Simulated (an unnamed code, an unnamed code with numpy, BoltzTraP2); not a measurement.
# Band extrema and thermoelectric coefficients of NaCuCl2 (invented, CuAu-ordered zincblende type), part 3 of 4

Wanted: the gap, valleys, effective masses and constant-relaxation-time transport of NaCuCl2 (invented, CuAu-ordered zincblende type).

unnamed code; DFT PBEsol, scalar-relativistic, plane waves, PAW.

So far, gap on the ground-state mesh (eV): step 2 (a first look on a coarse mesh) 1.20; step 3 (rough relaxation) 1.41; step 4 (relaxing the structure) 1.41; step 5 (tighter thresholds) 1.41; step 7 (curvature at the band edges) 1.41.

### 8. Transport from the interpolated bands

The bands are interpolated by star functions and summed on a fine mesh. With rigid bands and one relaxation time τ, the Seebeck coefficient is free of τ and the conductivities scale with it.

This step: DFT PBEsol, scalar-relativistic, plane waves, PAW (unnamed code with numpy post-processing).

Numbers from this step:

```yaml
hole_density_of_states_mass_at_300_k: 10.2 m_e, all valleys
electron_density_of_states_mass_at_300_k: 0.367 m_e, all valleys; rough where light
gap_used: 1.411 eV
```

Rigid bands, constant relaxation time; rows that the mesh does not resolve are left out; y agrees with x. Transport, by row, the first 40 of 48 rows:

```
T (K)  doping (cm^-3, + holes)  mu - E_VBM (eV)  S x (uV/K)  S z (uV/K)  sigma/tau x (1/(Ω m s))  sigma/tau z (1/(Ω m s))  kappa_e/tau x (W/(m K s))  kappa_e/tau z (W/(m K s))  S² sigma/tau x (W/(m K² s))  S² sigma/tau z (W/(m K² s))  R_H, B along z (cm³/C)  Lorenz number (1e-8 V²/K²)  conductivity mass (m_e)  minority/majority carriers  mean S with tau ~ 1/DOS (uV/K)
  300                 -1.00e21            2.198       -13.7       -12.3                  4.98e19                  5.02e19                    3.63e14                    3.66e14                       9.31e9                       7.63e9                -0.00616                        2.43                    0.564                    9.60e-38                            -4.1
  300                 -3.00e20            1.805       -27.1       -27.7                  1.82e19                  1.82e19                    1.31e14                    1.32e14                      1.34e10                      1.39e10                 -0.0207                        2.41                    0.465                    1.30e-30                           -13.6
  300                 -1.00e20             1.61       -52.8         -53                  6.78e18                  6.64e18                    4.71e13                    4.65e13                      1.89e10                      1.86e10                 -0.0623                        2.32                    0.419                    7.20e-27                           -29.2
  300                 -3.00e19            1.498      -106.1      -105.3                  2.16e18                  2.13e18                    1.38e13                    1.37e13                      2.43e10                      2.36e10                  -0.208                        2.13                    0.393                    1.80e-24                           -72.8
  300                 -1.00e19            1.442        -178      -176.9                  7.38e17                  7.33e17                    4.38e12                    4.34e12                      2.34e10                      2.29e10                  -0.626                        1.98                    0.383                    4.90e-23                          -138.6
  300                 -3.00e18              1.4      -272.4      -270.8                  2.23e17                  2.23e17                    1.27e12                    1.26e12                      1.66e10                      1.63e10                   -2.09                        1.89                    0.379                    8.30e-22                          -228.9
  300                 -1.00e18            1.368      -364.1      -362.4                  7.46e16                  7.46e16                    4.18e11                    4.17e11                       9.89e9                       9.80e9                   -6.27                        1.87                    0.378                    8.50e-21                            -319
  300                 -1.00e17            1.307      -561.2      -559.4                  7.47e15                  7.48e15                    4.16e10                    4.15e10                       2.35e9                       2.34e9                   -62.7                        1.85                    0.377                    8.90e-19                          -515.3
  300                  1.00e17           0.2329        1004       980.4                  8.78e14                  7.23e13                     4.29e9                     5.63e8                       8.85e8                     69500000                    45.4                        1.67                     4.63                    9.00e-19                           961.1
  300                  1.00e18           0.1733       805.7         782                  8.78e15                  7.23e14                    4.29e10                     5.63e9                       5.70e9                       4.42e8                    4.54                        1.67                     4.63                    9.00e-21                           762.7
  300                  3.00e18           0.1449         711       687.4                  2.63e16                  2.17e15                    1.29e11                    1.69e10                      1.33e10                       1.02e9                    1.51                        1.67                     4.63                    1.00e-21                             668
  300                  1.00e19           0.1137       607.3         584                  8.77e16                  7.21e15                    4.30e11                    5.62e10                      3.24e10                       2.46e9                   0.453                        1.67                     4.63                    9.00e-23                           564.4
  300                  3.00e19           0.0852       512.7       490.3                  2.63e17                  2.15e16                    1.29e12                    1.68e11                      6.92e10                       5.17e9                   0.151                        1.67                     4.63                    9.90e-24                           470.1
  300                  1.00e20           0.0534       409.2       389.8                  8.77e17                  7.05e16                    4.32e12                    5.56e11                      1.47e11                      1.07e10                  0.0451                        1.68                     4.63                    8.70e-25                           367.6
  300                  3.00e20           0.0233       315.2       303.8                  2.63e18                  2.03e17                    1.31e13                    1.63e12                      2.61e11                      1.87e10                  0.0148                         1.7                     4.64                    9.00e-26                             276
  300                  1.00e21           -0.014       214.4       225.9                  8.69e18                  6.18e17                    4.53e13                    5.06e12                      4.00e11                      3.15e10                 0.00424                        1.77                      4.7                    6.40e-27                           180.2
  600                 -1.00e21            2.194         -27       -25.4                  4.96e19                  4.98e19                    7.16e14                    7.16e14                      3.62e10                      3.23e10                -0.00617                         2.4                    0.567                    9.40e-19                            -7.8
  600                 -3.00e20            1.798       -53.7       -55.1                  1.80e19                  1.80e19                    2.50e14                    2.51e14                      5.19e10                      5.48e10                 -0.0208                        2.31                    0.469                    6.60e-15                           -27.2
  600                 -1.00e20            1.599      -100.1      -100.9                  6.64e18                  6.54e18                    8.52e13                    8.48e13                      6.65e10                      6.66e10                 -0.0625                        2.15                    0.427                    9.40e-13                             -62
  600                 -3.00e19            1.473      -177.1      -176.9                  2.09e18                  2.06e18                    2.47e13                    2.46e13                      6.56e10                      6.46e10                  -0.209                        1.97                    0.406                    3.50e-11                          -131.9
  600                 -1.00e19            1.396      -262.2      -261.6                  7.10e17                  7.01e17                    8.05e12                    8.01e12                      4.88e10                      4.80e10                  -0.626                        1.89                    0.399                    4.70e-10                            -214
  600                 -3.00e18            1.327      -362.3      -361.6                  2.14e17                  2.12e17                    2.39e12                    2.38e12                      2.81e10                      2.77e10                   -2.09                        1.86                    0.396                     6.10e-9                          -312.8
  600                 -1.00e18            1.268      -455.9      -455.1                  7.15e16                  7.08e16                    7.93e11                    7.90e11                      1.49e10                      1.47e10                   -6.27                        1.85                    0.395                     5.70e-8                            -406
  600                 -1.00e17            1.148      -653.9        -653                  7.16e15                  7.09e15                    7.92e10                    7.89e10                       3.06e9                       3.02e9                   -62.7                        1.85                    0.395                     5.80e-6                          -603.7
  600                  1.00e17            0.524        1078        1081                  8.07e14                  6.76e13                     7.17e9                     6.42e8                       9.37e8                     79000000                    36.4                        1.48                     5.02                     5.80e-6                            1020
  600                  1.00e18            0.405       879.2       884.3                  8.07e15                  6.76e14                    6.98e10                     4.54e9                       6.24e9                       5.29e8                    3.64                        1.43                     5.02                     5.80e-8                             853
  600                  3.00e18           0.3482       784.6       789.6                  2.42e16                  2.03e15                    2.09e11                    1.36e10                      1.49e10                       1.26e9                    1.21                        1.43                     5.03                     6.40e-9                           758.7
  600                  1.00e19           0.2859       680.8       685.9                  8.07e16                  6.76e15                    6.98e11                    4.52e10                      3.74e10                       3.18e9                   0.364                        1.43                     5.03                    5.80e-10                             655
  600                  3.00e19           0.2289       586.2       591.3                  2.42e17                  2.03e16                    2.09e12                    1.35e11                      8.32e10                       7.09e9                   0.121                        1.43                     5.03                    6.40e-11                           560.4
  600                  1.00e20           0.1662       482.5       487.8                  8.06e17                  6.75e16                    6.98e12                    4.48e11                      1.88e11                      1.61e10                  0.0363                        1.43                     5.03                    5.70e-12                             457
  600                  3.00e20           0.1081       388.2       393.8                  2.41e18                  2.02e17                    2.10e13                    1.32e12                      3.64e11                      3.14e10                   0.012                        1.43                     5.04                    6.20e-13                           363.3
  600                  1.00e21           0.0412       285.5       291.5                  7.98e18                  6.74e17                    7.04e13                    4.15e12                      6.51e11                      5.73e10                  0.0035                        1.45                     5.08                    5.10e-14                           262.8
  900                 -1.00e21            2.187       -40.4       -38.5                  4.92e19                  4.94e19                    1.04e15                    1.04e15                      8.04e10                      7.31e10                -0.00618                        2.35                    0.572                    2.60e-12                           -12.3
  900                 -3.00e20            1.787         -79       -80.5                  1.78e19                  1.78e19                    3.53e14                    3.53e14                      1.11e11                      1.15e11                 -0.0208                        2.21                    0.476                     1.50e-9                           -42.4
  900                 -1.00e20            1.578      -138.8      -140.1                  6.47e18                  6.40e18                    1.18e14                    1.18e14                      1.25e11                      1.26e11                 -0.0626                        2.03                    0.437                     6.70e-8                           -92.8
  900                 -3.00e19            1.432      -225.8      -226.5                  2.02e18                  2.00e18                    3.46e13                    3.47e13                      1.03e11                      1.02e11                  -0.209                        1.91                     0.42                     1.50e-6                          -174.9
  900                 -1.00e19            1.331        -315      -315.4                  6.82e17                  6.74e17                    1.14e13                    1.14e13                      6.77e10                      6.70e10                  -0.627                        1.87                    0.415                     1.60e-5                          -262.3
  900                 -3.00e18            1.232      -416.7        -417                  2.06e17                  2.03e17                    3.42e12                    3.42e12                      3.57e10                      3.53e10                   -2.09                        1.86                    0.413                     1.90e-4                          -363.3
  900                 -1.00e18            1.145      -510.3      -510.8                  6.88e16                  6.80e16                    1.18e12                    1.14e12                      1.79e10                      1.77e10                   -6.26                         1.9                    0.412                      0.0018                          -457.1
  900                 -1.00e17            0.977      -668.4      -694.5                  8.04e15                  7.85e15                    5.28e11                    1.63e11                       3.59e9                       3.78e9                   -52.8                        5.66                        -                        0.13                          -642.8
```

Mean of the diagonal. Table of Seebeck coefficient by p-type doping:

```
p-type doping (cm^-3)  300 K (μV/K)  600 K (μV/K)  900 K (μV/K)
               1.0e17           996          1079          -241
               1.0e18           798           881           778
               3.0e18           703           786           796
               1.0e19           600           682           707
               3.0e19           505           588           614
               1.0e20           403           484           510
               3.0e20           311           390           415
               1.0e21           218           288           311
```

The density of states has structure finer than the step of the table below, so its rows give means over 0.1 eV, whole bins alone (the curve runs from -1.5 to 2.9 eV). Peaks (eV: height): -1.08: 26.4, -0.94: 14.6, -0.84: 15.1, -0.68: 10.3, -0.60: 10.6, -0.24: 10.1.

Table of density of states by energy, zero at the valence-band maximum; means over each step:

```
energy (eV)  density of states (states/eV/cell)
       -1.3                                   0
       -1.2                               0.156
       -1.1                                13.9
       -1.0                                11.6
       -0.9                                11.7
       -0.8                                7.46
       -0.7                                7.19
       -0.6                                8.57
       -0.5                                6.63
       -0.4                                6.13
       -0.3                                7.87
       -0.2                                9.46
       -0.1                                7.67
        0.0                                1.69
        0.1                                   0
        0.2                                   0
        0.3                                   0
        0.4                                   0
        0.5                                   0
        0.6                                   0
        0.7                                   0
        0.8                                   0
        0.9                                   0
        1.0                                   0
        1.1                                   0
        1.2                                   0
        1.3                                   0
        1.4                             0.00730
        1.5                              0.0436
        1.6                              0.0687
        1.7                              0.0935
        1.8                               0.117
        1.9                               0.137
        2.0                               0.163
        2.1                               0.190
        2.2                               0.215
        2.3                               0.244
        2.4                               0.274
        2.5                               0.311
        2.6                               0.347
        2.7                               0.384
        2.8                               0.426
```

Settings: bands on 14×14×10 points, 1390 star functions (5 a point), sums on 81×81×55; no shift of the gap.

The thermal density-of-states mass of electrons, 0.37 mₑ, agrees with 0.36 mₑ from the curvature and the valley count.

Measured cost of this study's runs, whether or not they are used above (unnamed code, PBEsol, NaCuCl2, 4 atoms, cutoff 420 eV), all on 2 threads of AMD EPYC 9R45 (Zen 5), shared host:

| run | k-mesh | dense mesh | runs | wall time |
| --- | --- | --- | --- | --- |
| SCF | 4×4×4 | – | 1 | 0.83 s |
| cell relaxation | 6×6×4 | – | 1 | 9.1 s |
| cell relaxation | 8×8×6 | – | 2 | 9 to 9.5 s each |
| SCF, dense-mesh levels and bands, from a saved state | 8×8×6 | 14×14×10 | 1 | 9.1 s |
| SCF and states at listed k-points, from a saved state | 8×8×6 | – | 1 | 6.9 s |

[end of part 3 of 4]

[Launcher and loader lines and one remark on files are left out of these logs.]

[Logs are printed without paths, hosts, clocks, repeated set-up lines and the standing remarks that a program may print on its own settings, such as how far it seeks lower states.]

[Hosts, paths, dates, database ids (printed as entryN), source tags and the programs' standing remarks are cut or masked in the printed files.]
